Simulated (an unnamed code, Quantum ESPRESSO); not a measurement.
# Fowler-Nordheim slope, current and apparent tunnelling mass for electron injection into fluorite-type PbF₂ along [001]

When a contact injects electrons into an insulating film by tunnelling, a plot of $\ln(J/F^2)$ against $1/F$ is nearly straight. If the barrier is known, its slope gives a mass. We ask what slope and current to expect for cubic PbF₂, and whether the fitted mass is that of the conduction edge. The edge treated lies at the corner of the square surface zone, parallel wavevector (0.5, 0.5). The fluorite form is metastable at room conditions and serves here as the simple cell.

## From the tilted edge to the slope

Let the conduction edge lie $\Phi$ above the injecting Fermi level. A uniform field $F$ lowers it with distance $z$, so an electron at the Fermi level is at depth $\varepsilon=\Phi-eFz$ below the local edge and emerges at $w=\Phi/eF$. In the WKB approximation the transmission is $T=e^{-G}$. With $dz=-d\varepsilon/eF$,

$$G=2\int_0^w\kappa\,dz=\frac{2}{eF}\int_0^{\Phi}\kappa(\varepsilon)\,d\varepsilon .$$

This holds for any decay constant $\kappa(\varepsilon)$. The next approximation is a parabolic band, $\kappa=\sqrt{2m\varepsilon}/\hbar$. Since $\int_0^\Phi\sqrt{\varepsilon}\,d\varepsilon=\tfrac23\Phi^{3/2}$,

$$G=\frac{B}{F},\qquad B=\frac{4\sqrt{2m}\,\Phi^{3/2}}{3\hbar e}.$$

## The supply of electrons

An electron at energy $u$ below the Fermi level meets a barrier higher by $u$. A parallel wavevector displaced by $q$ from that of the edge adds a transverse energy, which the free-electron formula takes as $\hbar^2q^2/2m_0$. Expanding $G$ to first order in both gives

$$T\simeq e^{-B/F}\,e^{-u/d}\,e^{-\hbar^2q^2/2m_0d},\qquad \frac1d=\frac{\partial G}{\partial\Phi}=\frac{2\kappa(\Phi)}{eF}=\frac{2\sqrt{2m\Phi}}{\hbar eF}.$$

Each parallel wavevector carries $2e/h$ per unit energy, spin included. At zero temperature, with the emitter's states filling the range that matters,

$$J=\frac{2e}{h}\,e^{-B/F}\int_0^\infty e^{-u/d}\,du\int\frac{d^2q}{(2\pi)^2}\,e^{-\hbar^2q^2/2m_0d}
=\frac{2e}{h}\,d\,\frac{m_0d}{2\pi\hbar^2}\,e^{-B/F}.$$

Inserting $d^2=\hbar^2e^2F^2/8m\Phi$,

$$J=AF^2e^{-B/F},\qquad A=\frac{e^3}{8\pi h\Phi}\frac{m_0}{m}.$$

## The mass at the edge

The mass comes from a propagating state slightly above the edge, where the band is already a little non-parabolic. For two bands coupled linearly in $k$, with the bare-electron term neglected, $\delta(\delta+E_g)=P^2k^2$, where $P$ is the coupling constant. Near the edge $\delta\simeq P^2k^2/E_g$, which defines $\hbar^2/2m_c=P^2/E_g$. Hence

$$\frac{\hbar^2k^2}{2m_c}=\delta\left(1+\frac{\delta}{E_g}\right),\qquad
\frac{\hbar^2\kappa^2}{2m_c}=\varepsilon\left(1-\frac{\varepsilon}{E_g}\right),$$

the second form following from $\delta\to-\varepsilon$, $k\to i\kappa$.

## Numbers for PbF₂

| quantity | symbol | value | unit | origin |
| --- | --- | --- | --- | --- |
| gap between the two band edges, from the levels of the ground-state run; both lie at this parallel wavevector | $E_g$ | 4.251 | eV | computed [1] |
| energy above the conduction edge of a propagating state of the lightest conduction band | $\delta_c$ | 0.2489 | eV | computed [2] |
| its wavevector along the normal, counted from the extremum at the zone centre | $k_c$ | 0.1812 | 1/Å | computed [2] |
| barrier: conduction edge above the injecting Fermi level | $\Phi$ | 1.551 | eV | chosen condition |
| field in the film | $F$ | 4.5 | MV/cm | chosen condition |
| smallest decay constant among the other parallel wavevectors computed, at (0, 0), 1.55 eV under this conduction edge | $\kappa_{other}$ | 0.548 | 1/Å | computed [2] |
| decay constant of the branch treated, same energy | $\kappa_{this}$ | 0.381 | 1/Å | computed [2] |

[1] Computed: Quantum ESPRESSO 7.5, plane-wave DFT, LDA, GBRV ultrasoft pseudopotentials.

[2] Computed: Quantum ESPRESSO 7.5, complex band structure by pwcond; plane-wave DFT, LDA, GBRV ultrasoft pseudopotentials.

Constants: $\hbar^2/2m_0$ = 3.81 eV Å²; $e$ = 1.6022×10⁻¹⁹ C; $h$ = 6.6261×10⁻³⁴ J s.

The edge mass is

$$\frac{m_c}{m_0}=\frac{3.81\times0.1812^2}{0.2489\,(1+0.2489/4.251)}=\frac{0.1251}{0.2635}=0.4748 .$$

For the slope, $\sqrt{2m_c}/\hbar$ is the root of $m_c/m_0$ over $\hbar^2/2m_0$, and 1 V/Å = 100 MV/cm:

$$B=\frac43\sqrt{\frac{0.4748}{3.81}}\times1.551^{3/2}\times100=90.92\ \text{MV/cm}.$$

The width of the triangle is

$$w=\frac{1.551}{4.5}\times100=34.5\ \text{Å}.$$

In the prefactor one factor $e$ cancels when $\Phi$ is put in volts:

$$A=\frac{(1.6022\times10^{-19})^2}{8\pi\times6.6261\times10^{-34}\times1.551\times0.4748}=2.093\times10^{-6}\ \text{A/V}^2 .$$

With the field in V/cm the current density is

$$J=2.093\times10^{-6}\,(4.5\times10^6)^2\,e^{-90.92/4.5}=0.0712\ \text{A/cm}^2,$$

where the exponential is $1.680\times10^{-9}$.

## The slope from the computed branch

The parabola can be replaced by the decay constant computed in the gap.

The computed evanescent branch under the conduction edge (computed: Quantum ESPRESSO 7.5, complex band structure by pwcond; plane-wave DFT, LDA, GBRV ultrasoft pseudopotentials):

| depth below the edge (eV) | κ (1/Å) |
| --- | --- |
| 0.05100 | 0.08000 |
| 0.3510 | 0.2040 |
| 0.6510 | 0.2710 |
| 0.9510 | 0.3180 |
| 1.251 | 0.3530 |
| 1.551 | 0.3810 |

The area is taken by trapezoids between the points. From the edge to the first point $\kappa$ rises as a square root, so that piece is two thirds of $\kappa$ times the depth. The sum is $I_{ref}=0.4157$ eV/Å, and

$$B_{ref}=\frac{2I_{ref}}{e}=2\times0.4157\times100=83.14\ \text{MV/cm}.$$

A parabolic fit with $\Phi$ known would turn this slope into

$$m_{app}=0.4748\left(\frac{83.14}{90.92}\right)^2m_0=0.397\,m_0 .$$

| quantity | by hand | reference | unit | hand value less reference |
| --- | --- | --- | --- | --- |
| Fowler-Nordheim slope; reference: WKB over the computed branch | 90.92 | 83.14 (a) | MV/cm | +7.8 (+9.4 %) |
| current density; reference: the same prefactor with the slope of the computed branch | 0.0712 | 0.401 (a) | A/cm² | −0.330 (factor 0.18) |

(a) Full calculation, as in [2].

## What the difference means

The reference is a WKB integral over a computed LDA branch, not a measurement. The parabola gives a slope 7.8 MV/cm too high. Divided by the field, this is about 1.7 in the exponent, hence a current more than five times too small.

The table shows the cause. With $m_c$ the parabola gives $\kappa$ near 0.08 Å⁻¹ at the first point, as computed, but about 0.44 Å⁻¹ at the last, where the branch has 0.381 Å⁻¹. The edge mass is sound; the valence band bends the branch. Expanding the two-band form to first order lowers the area by the fraction $\tfrac{3}{10}\Phi/E_g$, about 11 %, against the 9 % found. The estimate is slightly too large because, as the full calculation shows, this branch joins valence states about 1.5 eV below the valence edge, so the gap that governs its bending is wider than $E_g$.

The reference has its own errors. Chords lie below a concave curve: the same rule applied to a pure square root at these depths loses about 1 %. The branch slope is therefore nearer 84 MV/cm, and its current roughly 15 % lower. In the other direction, the reference current keeps the parabolic prefactor, although $d=eF/2\kappa(\Phi)$ makes the prefactor of the bent branch about a third larger.

A fit would thus return about 0.40 $m_0$, clearly below the edge mass, and less still for a deeper injection level. The model current is a few tenths of an ampere per square centimetre, but it is much less certain than the slope. The free-electron prefactor alone is doubtful by a factor of a few. It also counts a single branch, whereas two equivalent valleys of the cubic crystal project onto this corner; an emitter that feeds both equally would double the current.

For the real crystal the larger doubts are in the bands. The LDA gap lies below the quasiparticle gap. In the two-band limit $m_c$ grows in proportion to $E_g$, so if the true gap were, say, a third wider, the slope would rise by some 15 % and the current fall by more than a factor of ten. Both sides of the comparison share this change of mass, but the bending, and with it the miss, would shrink. Spin-orbit coupling, left out here, is strong in the lead 6p states that form the conduction band and can change the edge and its mass.

## Range of validity

- **Thickness and field.** The film must be thicker than $w$; in a thinner one electrons tunnel directly through a trapezoid. At fields so high that $B/F$ is no longer large, WKB and the expansion about the Fermi level fail.
- **Temperature.** The formula needs $k_BT\ll d$. Here $d$ is roughly 0.05 eV with the parabola and 0.06 eV with the computed branch, against 0.03 eV for $k_BT$ at room temperature, so the thermal tail already raises the current noticeably. As $k_BT$ approaches $d$, thermally assisted emission takes over.
- **Barrier.** The parabola needs $\Phi\ll E_g$; deeper levels require the computed branch. With a real electrode $\Phi$ follows from the band offset. Since $m_{app}\propto B^2/\Phi^3$, an error of 1 % in $\Phi$ moves the fitted mass by 3 %.
- **Image force.** It lowers the barrier and raises the current, and is left out here.
- **Emitter.** It must offer states of matching symmetry at the zone corner. At the injection level the next slowest branch computed, at (0, 0), has $\kappa=0.548$ Å⁻¹, so an emitter without corner states would inject far less.
- **Charge in the film.** Cubic PbF₂ conducts fluoride ions well. Under a steady voltage they drift and pile up at the contacts, so the field is no longer uniform and an ionic current may mask the tunnelling. Trapped electrons also distort the field.

Measured cost of this study's runs, whether or not they are used above (LDA, PbF2, 6 atoms), on shared hosts:

| program | run | k-mesh | cutoff | hardware | wall time |
| --- | --- | --- | --- | --- | --- |
| unnamed code | SCF and transmission | 6×6×6 | 420 eV | 2 threads of AMD EPYC 9R45 (Zen 5) | 15 s |

Each time is that of one step. Some steps read the files of earlier runs, which need not all be listed here.
